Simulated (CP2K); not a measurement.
## Inner-shell spectrum of butanone

Where do the core excitations of butanone lie (O K edge), and which settings decide that?

Calculated with CP2K 2026.2; linear-response TDDFT with core-valence separation, all-electron GAPW.

### 1. Set-up

Bond lengths: C1–C2 1.515 Å, C2–C3 1.513 Å, C3–C4 1.506 Å, C3–O5 1.231 Å, C1–H6 1.094 Å, C1–H7 1.095 Å, C1–H8 1.095 Å, C2–H9 1.096 Å, C2–H10 1.095 Å, C4–H11 1.092 Å, C4–H12 1.093 Å, C4–H13 1.094 Å. Angles: C1–C2–C3 111.3°, C1–C2–H9 110.1°, C1–C2–H10 111.0°, C3–C2–H9 108.3°, C3–C2–H10 109.0°, H9–C2–H10 107.1°, C2–C1–H6 110.4°, C2–C1–H7 111.3°, C2–C1–H8 111.0°, H6–C1–H7 108.1°, H6–C1–H8 108.3°, H7–C1–H8 107.7°, C2–C3–C4 117.3°, C2–C3–O5 121.3°.

### 2. Relaxing the start structure

The start structure is a rough guess, built from the bonding pattern.

Input file run.inp:

```
&GLOBAL
  PROJECT mol
  RUN_TYPE GEO_OPT
  PRINT_LEVEL LOW
  PREFERRED_DIAG_LIBRARY SCALAPACK
&END GLOBAL
&MOTION
  &GEO_OPT
    OPTIMIZER BFGS
    MAX_ITER 60
    MAX_FORCE 6.0E-4
    MAX_DR 6.0E-3
    RMS_DR 3.0E-3
  &END GEO_OPT
&END MOTION
&FORCE_EVAL
  &DFT
    BASIS_SET_FILE_NAME BASIS_MOLOPT_UZH
    POTENTIAL_FILE_NAME POTENTIAL_UZH
    CHARGE 0
    &MGRID
      CUTOFF 320
      REL_CUTOFF 40
    &END MGRID
    &SCF
      EPS_SCF 1.0E-6
      MAX_SCF 60
    &END SCF
    &XC
      &XC_FUNCTIONAL PBE
      &END XC_FUNCTIONAL
    &END XC
  &END DFT
  &SUBSYS
    &CELL
      ABC 13 13 13
      PERIODIC XYZ
    &END CELL
    &TOPOLOGY
      &CENTER_COORDINATES
      &END CENTER_COORDINATES
    &END TOPOLOGY
    &COORD
      C     1.550700    0.277300   -0.372400
      C     0.633200   -0.657900    0.389100
      C    -0.770700   -0.628500   -0.174500
      C    -1.636100    0.550600    0.185500
      O    -1.180100   -1.519200   -0.918900
      H     2.573600    0.201900    0.008800
      H     1.227500    1.318500   -0.273200
      H     1.562300    0.032900   -1.439800
      H     1.007200   -1.685900    0.326600
      H     0.596300   -0.393400    1.451000
      H    -1.241800    1.456700   -0.279600
      H    -1.667500    0.666300    1.271800
      H    -2.654800    0.380700   -0.174400
    &END COORD
    &KIND C
      BASIS_SET TZV2P-MOLOPT-PBE-GTH-q4
      POTENTIAL GTH-PBE-q4
    &END KIND
    &KIND O
      BASIS_SET TZV2P-MOLOPT-PBE-GTH-q6
      POTENTIAL GTH-PBE-q6
    &END KIND
    &KIND H
      BASIS_SET TZV2P-MOLOPT-PBE-GTH-q1
      POTENTIAL GTH-PBE-q1
    &END KIND
  &END SUBSYS
&END FORCE_EVAL
```

Command:

```console
$ OMP_NUM_THREADS=2 cp2k.psmp -i run.inp -o run.out
```

Numbers of over 12 decimals in the logs are rounded to 6 here.

The program printed:

```text
 [... set-up and first SCF ...]
    15 DIIS/Diag.  0.54E-06    1.4     0.00000041       -43.5395069373 -1.83E-12
  *** SCF run converged in    15 steps ***
  Electronic density on regular grids:        -30.0000000337       -0.0000000337
  Core density on regular grids:               29.9999999980       -0.0000000020
  Total charge density on r-space grids:       -0.0000000357
  Total charge density g-space grids:          -0.0000000357
  Overlap energy of the core charge distribution:               2.60325e-06
[...]
Total charge density on r-space grids:        0.0000000562
  Total charge density g-space grids:           0.0000000562
  Overlap energy of the core charge distribution:               2.34671e-06
  Self energy of the core charge distribution:               -106.118959
  Core Hamiltonian energy:                                     32.509364
  Hartree energy:                                              43.396119
  Exchange-correlation energy:                                -13.327627
  Total energy:                                               -43.541101
 ENERGY| Total FORCE_EVAL ( QS ) energy [hartree]            -43.541101
```

The job ended after 7.3 min (2 threads of Arm Neoverse V1, shared host; peak memory 1.2 GiB).

The optimisation converged. Bond lengths (Å): C1–C2 1.539, C2–C3 1.523, C3–C4 1.517, C3–O5 1.227, C–H 1.095 to 1.102.

### 3. O K edge, PBEh(45%), aug-cc-pVDZ

One atom of each bonding pattern is excited: O5 (bonded to C).

Input file run.inp:

```
&GLOBAL
  PROJECT mol
  RUN_TYPE ENERGY
  PRINT_LEVEL LOW
  PREFERRED_DIAG_LIBRARY SCALAPACK
&END GLOBAL
&FORCE_EVAL
  &DFT
    BASIS_SET_FILE_NAME EMSL_BASIS_SETS
    POTENTIAL_FILE_NAME POTENTIAL
    AUTO_BASIS RI_XAS MEDIUM
    CHARGE 0
    &MGRID
      CUTOFF 300
      REL_CUTOFF 50
      NGRIDS 5
    &END MGRID
    &QS
      METHOD GAPW
    &END QS
    &POISSON
      PERIODIC NONE
      PSOLVER WAVELET
    &END POISSON
    &SCF
      SCF_GUESS ATOMIC
      EPS_SCF 1.0E-07
      MAX_SCF 60
    &END SCF
    &XC
      &XC_FUNCTIONAL
        &HYB_GGA_XC_PBEH
          _BETA 0.45
        &END HYB_GGA_XC_PBEH
      &END XC_FUNCTIONAL
      &HF
        FRACTION 0.45
        &MEMORY
          MAX_MEMORY 6000
        &END MEMORY
      &END HF
    &END XC
    &XAS_TDP
      &DONOR_STATES
        DEFINE_EXCITED BY_INDEX
        ATOM_LIST 5
        STATE_TYPES 1s
        N_SEARCH 5
        LOCALIZE
      &END DONOR_STATES
      TAMM_DANCOFF T
      N_EXCITED 30
      GRID O 150 200
      &KERNEL
        RI_REGION 3
        &XC_FUNCTIONAL
          &HYB_GGA_XC_PBEH
            _BETA 0.45
          &END HYB_GGA_XC_PBEH
        &END XC_FUNCTIONAL
        &EXACT_EXCHANGE
          FRACTION 0.45
        &END EXACT_EXCHANGE
      &END KERNEL
    &END XAS_TDP
    &LOCALIZE
    &END LOCALIZE
  &END DFT
  &SUBSYS
    &CELL
      ABC 14 14 14
      PERIODIC NONE
    &END CELL
    &TOPOLOGY
      &CENTER_COORDINATES
      &END CENTER_COORDINATES
    &END TOPOLOGY
    &COORD
      C     1.573933    0.276887   -0.387886
      C     0.626617   -0.667083    0.373358
      C    -0.789412   -0.635057   -0.185106
      C    -1.655811    0.550785    0.194292
      O    -1.210154   -1.531063   -0.910724
      H     2.588390    0.218736    0.027859
      H     1.248055    1.323842   -0.322523
      H     1.627683    0.002647   -1.449906
      H     0.986314   -1.701267    0.300107
      H     0.603033   -0.383146    1.437289
      H    -1.136088    1.501481    0.001883
      H    -1.859988    0.519447    1.276739
      H    -2.602572    0.523790   -0.355381
    &END COORD
    &KIND C
      BASIS_SET aug-cc-pVDZ
      POTENTIAL ALL
    &END KIND
    &KIND O
      BASIS_SET aug-cc-pVDZ
      POTENTIAL ALL
    &END KIND
    &KIND H
      BASIS_SET aug-cc-pVDZ
      POTENTIAL ALL
    &END KIND
  &END SUBSYS
&END FORCE_EVAL
```

The program printed:

```text
[banner, memory and clock lines left out]
 [... set-up lines ...]
 [... banner ...]
 TOTAL NUMBERS AND MAXIMUM NUMBERS
  Total number of            - Atomic kinds:                                   3
                             - Atoms:                                         13
                             - Shell sets:                                    80
                             - Shells:                                        85
                             - Primitive Cartesian functions:                141
                             - Cartesian basis functions:                    197
                             - Spherical basis functions:                    187
  Maximum angular momentum of the orbital basis functions:                     2
 SCF PARAMETERS         Density guess:                                    ATOMIC
                        max_scf:                                              60
                        max_scf_history:                                       0
                        max_diis:                                              4
                        eps_scf:                                        1.00E-07
                        eps_scf_history:                                0.00E+00
                        eps_diis:                                       1.00E-01
                        eps_eigval:                                     1.00E-05
                        level_shift [a.u.]:                             0.000000
                        Mixing method:                           DIRECT_P_MIXING
                        No outer SCF
 Extrapolation method: initial_guess
 Number of electrons:                                                         40
 Number of occupied orbitals:                                                 20
 Number of molecular orbitals:                                                20
 Number of orbital functions:                                                187
 Number of independent orbital functions:                                    187
 SCF WAVEFUNCTION OPTIMIZATION
  Step     Update method      Time    Convergence         Total energy    Change
     1 P_Mix/Diag. 0.40E+00   16.4     0.47904737      -233.3752140305 -2.33E+02
     2 P_Mix/Diag. 0.40E+00    4.0     0.30879133      -232.7260546042  6.49E-01
     3 P_Mix/Diag. 0.40E+00    4.2     0.19056203      -232.4582786954  2.68E-01
     4 P_Mix/Diag. 0.40E+00    4.0     0.11869104      -232.3448340119  1.13E-01
     5 P_Mix/Diag. 0.40E+00    3.9     0.07854791      -232.2943397909  5.05E-02
     6 DIIS/Diag.  0.35E-02    3.9     0.05939710      -232.2705574106  2.38E-02
     7 DIIS/Diag.  0.14E-02    3.9     0.00068805      -232.2445786032  2.60E-02
     8 DIIS/Diag.  0.96E-03    3.9     0.00254687      -232.2445814192 -2.82E-06
     9 DIIS/Diag.  0.86E-03    3.9     0.00065384      -232.2445838715 -2.45E-06
    10 DIIS/Diag.  0.40E-03    3.9     0.00036585      -232.2445842620 -3.91E-07
    11 DIIS/Diag.  0.30E-04    4.0     0.00002239      -232.2445843716 -1.10E-07
    12 DIIS/Diag.  0.87E-05    3.9     0.00000702      -232.2445843735 -1.92E-09
    13 DIIS/Diag.  0.35E-05    3.8     0.00000200      -232.2445843737 -1.55E-10
    14 DIIS/Diag.  0.30E-05    3.8     0.00000217      -232.2445843737 -1.06E-11
    15 DIIS/Diag.  0.15E-05    3.9     0.00000085      -232.2445843737 -3.44E-12
    16 DIIS/Diag.  0.52E-06    3.9     0.00000028      -232.2445843737 -6.25E-13
    17 DIIS/Diag.  0.15E-06    4.0     0.00000008      -232.2445843737 -2.84E-13
  *** SCF run converged in    17 steps ***
  Electronic density on regular grids:        -30.6521219667        9.3478780333
  Core density on regular grids:               40.0000000000       -0.0000000000
  Hard and soft densities (Lebedev):         -203.7736715091     -194.4257930773
  Total Rho_soft + Rho1_hard - Rho1_soft      -40.0000003985
  Total charge density (r-space):              -0.0000003985
  Total Rho_soft + Rho0_soft (g-space):        -0.0000004707
  Overlap energy of the core charge distribution:               7.00322e-06
  Self energy of the core charge distribution:               -200.644898
  Core Hamiltonian energy:                                    -31.939687
  Hartree energy:                                              73.186679
  Exchange-correlation energy:                                 -8.111736
  Hartree-Fock Exchange energy:                               -14.293338
  GAPW| Exc from hard and soft atomic rho1:                   -10.591324
  GAPW| local Eh = 1 center integrals:                        -39.850287
  Total energy:                                              -232.244584
  !===========================================================================!
  !                              XAS TDP                                      !
  !    Starting TDDFPT driven X-rays absorption spectroscopy calculations     !
  !===========================================================================!
  # Create and initialize the XAS_TDP environment
 LOCALIZE| The spread relative to a set of orbitals is computed
 LOCALIZE| Orbitals to be localized: Those with index between          1 and        5
 LOCALIZE| Spread defined by the Berry phase operator
 LOCALIZE| Optimal unitary transformation generated by Jacobi algorithm
  XAS_TDP| Reference calculation: Restricted Closed-Shell Kohn-Sham
  XAS_TDP| Tamm-Dancoff Approximation (TDA): On
  XAS_TDP| Transition Dipole Representation: VELOCITY
  XAS_TDP| EPS_PGF_XAS: 1.0E-05 (= EPS_PGF_ORB)
  XAS_TDP| EPS_FILTER: 1.0E-10
  XAS_TDP| Radial Grid(s) Info: Kind,  na,  nr
                                   O, 150, 200
  XAS_TDP| RI Region's Radius:  3.00 Ang
  XAS_TDP| XC Kernel Functional(s) used for the kernel:
 [... set-up lines ...]
  XAS_TDP| Exact Exchange Kernel: Yes
  EXACT_EXCHANGE| Scale: 0.450
  EXACT_EXCHANGE| Potential : Coulomb
  EXACT_EXCHANGE| EPS_SCREENING: 1.0E-08
  XAS_TDP| Overlap matrix occupation:  1.00
  # Localizing core orbitals for better identification
    Spread Functional     sum_in -w_i ln(|z_in|^2)    sum_in w_i(1-|z_in|^2)
                          sum_in w_i(1-|z_in|^2)/n
    Initial Spread (Berry) :                 0.4654627043        0.4650364436
                                             0.0930072887
    Localization by iterative Jacobi rotation
    Localization  for spin   1 converged in      2 iterations
    Spread Functional     sum_in -w_i ln(|z_in|^2)    sum_in w_i(1-|z_in|^2)
                          sum_in w_i(1-|z_in|^2)/n
    Total Spread (Berry) :                   0.4471795125        0.4467885936
                                             0.0893577187
  # Diagonalize localized MOs wrt the KS matrix in the subspace of each excited
    atom for better donor state identification.
  # Assign the relevant subset of the    5  lowest energy MOs to excited atoms
                    Associated    Associated        Distance to   MO spread (Ang^2)
  Spin  MO index    atom index     atom kind    MO center (Ang)   -w_i ln(|z_ij|^2)
     1         1             5             O          1.236E-04           1.498E-02
  # Integrating the xc kernel on the atomic grids ...
      Excited atom, natoms in RI_REGION:
                 5                    6
  # Computing the RI 3-center Coulomb integrals ...
  # Computing the RI 3-center Exchange integrals for batch    1(/   1) of 1 atoms of kind: O
  # Start of calculations for donor state of type 1s for atom   5 of kind O
    The following localized MO(s) have been associated with the donor state(s)
    based on the overlap with the components of a minimal STO basis:
                                             Spin   MO index     overlap(sum)
                                                1          1          0.99547
    The next best overlap for spin 1 is 0.00000 for MO with index    1
    Mulliken population analysis retricted to the associated MO(s) yields:
                                                  Spin  MO index     charge
                                                     1         1      0.996
    Calculations done:
    First singlet XAS excitation energy (eV):                526.501495
  !===========================================================================!
  !     End of TDDFPT driven X-rays absorption spectroscopy calculations      !
  !===========================================================================!
 ENERGY| Total FORCE_EVAL ( QS ) energy [hartree]           -232.244584
```

It took 86 s on 2 threads; peak memory 2.1 GiB; 2.5 min of CPU time.

187 basis functions. The leading line of an atom is its first one with 35 % of the strongest within 2.5 eV of its lowest line over the strength cut. The first lines with a strength over 0.0015, states within 0.01 eV together:

```tsv
atom	energy (eV)	states	strength, one atom
O5 (bonded to C)	526.50	1	0.0448
	531.92	1	0.0017
	533.15	1	0.0015
	534.05	1	0.0023
	534.19	1	0.0018
	534.54	1	0.0017
	534.82	1	0.0039
```

On this uncorrected scale the thresholds (GW2X ionisation energy less its shift, from the run below) lie at O5 532.7 eV; lines above them are discretised continuum.

Broadened with Gaussians of full width 0.5 eV, alike atoms added (oscillator strength per eV; rows of zeros left out):

```tsv
E (eV)	sum
526.00	0.005
526.25	0.042
526.50	0.084
526.75	0.042
527.00	0.005
531.50	0.001
531.75	0.004
532.00	0.006
532.25	0.003
532.50	0.003
532.75	0.004
533.00	0.005
533.25	0.004
533.50	0.002
533.75	0.004
534.00	0.009
534.25	0.009
534.50	0.008
534.75	0.010
535.00	0.009
535.25	0.007
535.50	0.006
535.75	0.007
536.00	0.007
536.25	0.007
536.50	0.010
536.75	0.009
537.00	0.005
```

### 4. GW2X correction, O K edge

Changed: GW2X switched on. The orbitals of the earlier run with this functional and basis are copied in, so most of the SCF is skipped.

run.inp: that of step 3 with these lines changed.

```diff
@@ -25,3 +25,3 @@
     &SCF
-      SCF_GUESS ATOMIC
+      SCF_GUESS RESTART
       EPS_SCF 1.0E-07
@@ -64,2 +64,4 @@
       &END KERNEL
+      &GW2X
+      &END GW2X
     &END XAS_TDP
```

The program printed:

```text
 [... SCF ...]
 Total energy:                                              -232.244584
 [...]
  # Start of calculations for donor state of type 1s for atom   5 of kind O
    The following localized MO(s) have been associated with the donor state(s)
    based on the overlap with the components of a minimal STO basis:
                                             Spin   MO index     overlap(sum)
                                                1          1          0.99547
    The next best overlap for spin 1 is 0.00000 for MO with index    1
    Mulliken population analysis retricted to the associated MO(s) yields:
                                                  Spin  MO index     charge
                                                     1         1      0.996
    - GW2X correction for donor MO with spin  1 and MO index    1:
                             iteration                convergence (eV)
                                     1                       16.338073
                                     2                        5.129294
                                     3                        0.164480
                                     4                        0.000135
      Final GW2X shift for this donor MO (eV):   4.889920
    Calculations done:
    First singlet XAS excitation energy (eV):                531.391413
    Ionization potentials for XPS (GW2X):                    537.611396
  !===========================================================================!
  !     End of TDDFPT driven X-rays absorption spectroscopy calculations      !
  !===========================================================================!
 ENERGY| Total FORCE_EVAL ( QS ) energy [hartree]           -231.011160
```

It took 25 s on 2 threads; peak memory 2.1 GiB.

The closing ENERGY line (-231.011 Ha) differs from the SCF total energy (-232.245 Ha); it is printed after the GW2X step and isn't used here.

Against PBEh(45%) in aug-cc-pVDZ, the leading line moves by +4.89 eV, to 531.39 eV.

```tsv
atom	GW2X shift (eV)	core ionisation energy (eV)	leading line (eV)	term value (eV)
O5	4.89	537.61	531.39	6.22
```

### 5. Another functional, O K edge

Changed: functional from PBEh(45%) to BHandHLYP.

run.inp: that of step 3 with these lines changed.

```diff
@@ -31,8 +31,7 @@
       &XC_FUNCTIONAL
-        &HYB_GGA_XC_PBEH
-          _BETA 0.45
-        &END HYB_GGA_XC_PBEH
+        &HYB_GGA_XC_BHANDHLYP
+        &END HYB_GGA_XC_BHANDHLYP
       &END XC_FUNCTIONAL
       &HF
-        FRACTION 0.45
+        FRACTION 0.5
         &MEMORY
@@ -56,8 +55,7 @@
         &XC_FUNCTIONAL
-          &HYB_GGA_XC_PBEH
-            _BETA 0.45
-          &END HYB_GGA_XC_PBEH
+          &HYB_GGA_XC_BHANDHLYP
+          &END HYB_GGA_XC_BHANDHLYP
         &END XC_FUNCTIONAL
         &EXACT_EXCHANGE
-          FRACTION 0.45
+          FRACTION 0.5
         &END EXACT_EXCHANGE
```

The program printed:

```text
 [... SCF ...]
 Total energy:                                              -232.350338
 [...]
  # Start of calculations for donor state of type 1s for atom   5 of kind O
    The following localized MO(s) have been associated with the donor state(s)
    based on the overlap with the components of a minimal STO basis:
                                             Spin   MO index     overlap(sum)
                                                1          1          0.99552
    The next best overlap for spin 1 is 0.00000 for MO with index    1
    Mulliken population analysis retricted to the associated MO(s) yields:
                                                  Spin  MO index     charge
                                                     1         1      0.996
    Calculations done:
    First singlet XAS excitation energy (eV):                528.869678
  !===========================================================================!
  !     End of TDDFPT driven X-rays absorption spectroscopy calculations      !
  !===========================================================================!
 ENERGY| Total FORCE_EVAL ( QS ) energy [hartree]           -232.350338
```

Elapsed: 88 s, on 2 threads; peak memory 2.1 GiB; 2.5 min of CPU time.

Against PBEh(45%) in aug-cc-pVDZ, the leading line moves by +2.37 eV, to 528.87 eV. The next line of O5 over the strength cut lies 5.78 eV higher, against 5.42.

[end of part 1 of 2]

[Banner, clock and machine lines of the logs are left out without a mark of their own.]

[Logs are printed without paths, hosts, clocks, repeated set-up lines and the standing remarks that a program may print on its own settings, such as how far it seeks lower states.]

[Hosts, paths, dates, database ids (printed as entryN), source tags and the programs' standing remarks are cut or masked in the printed files.]
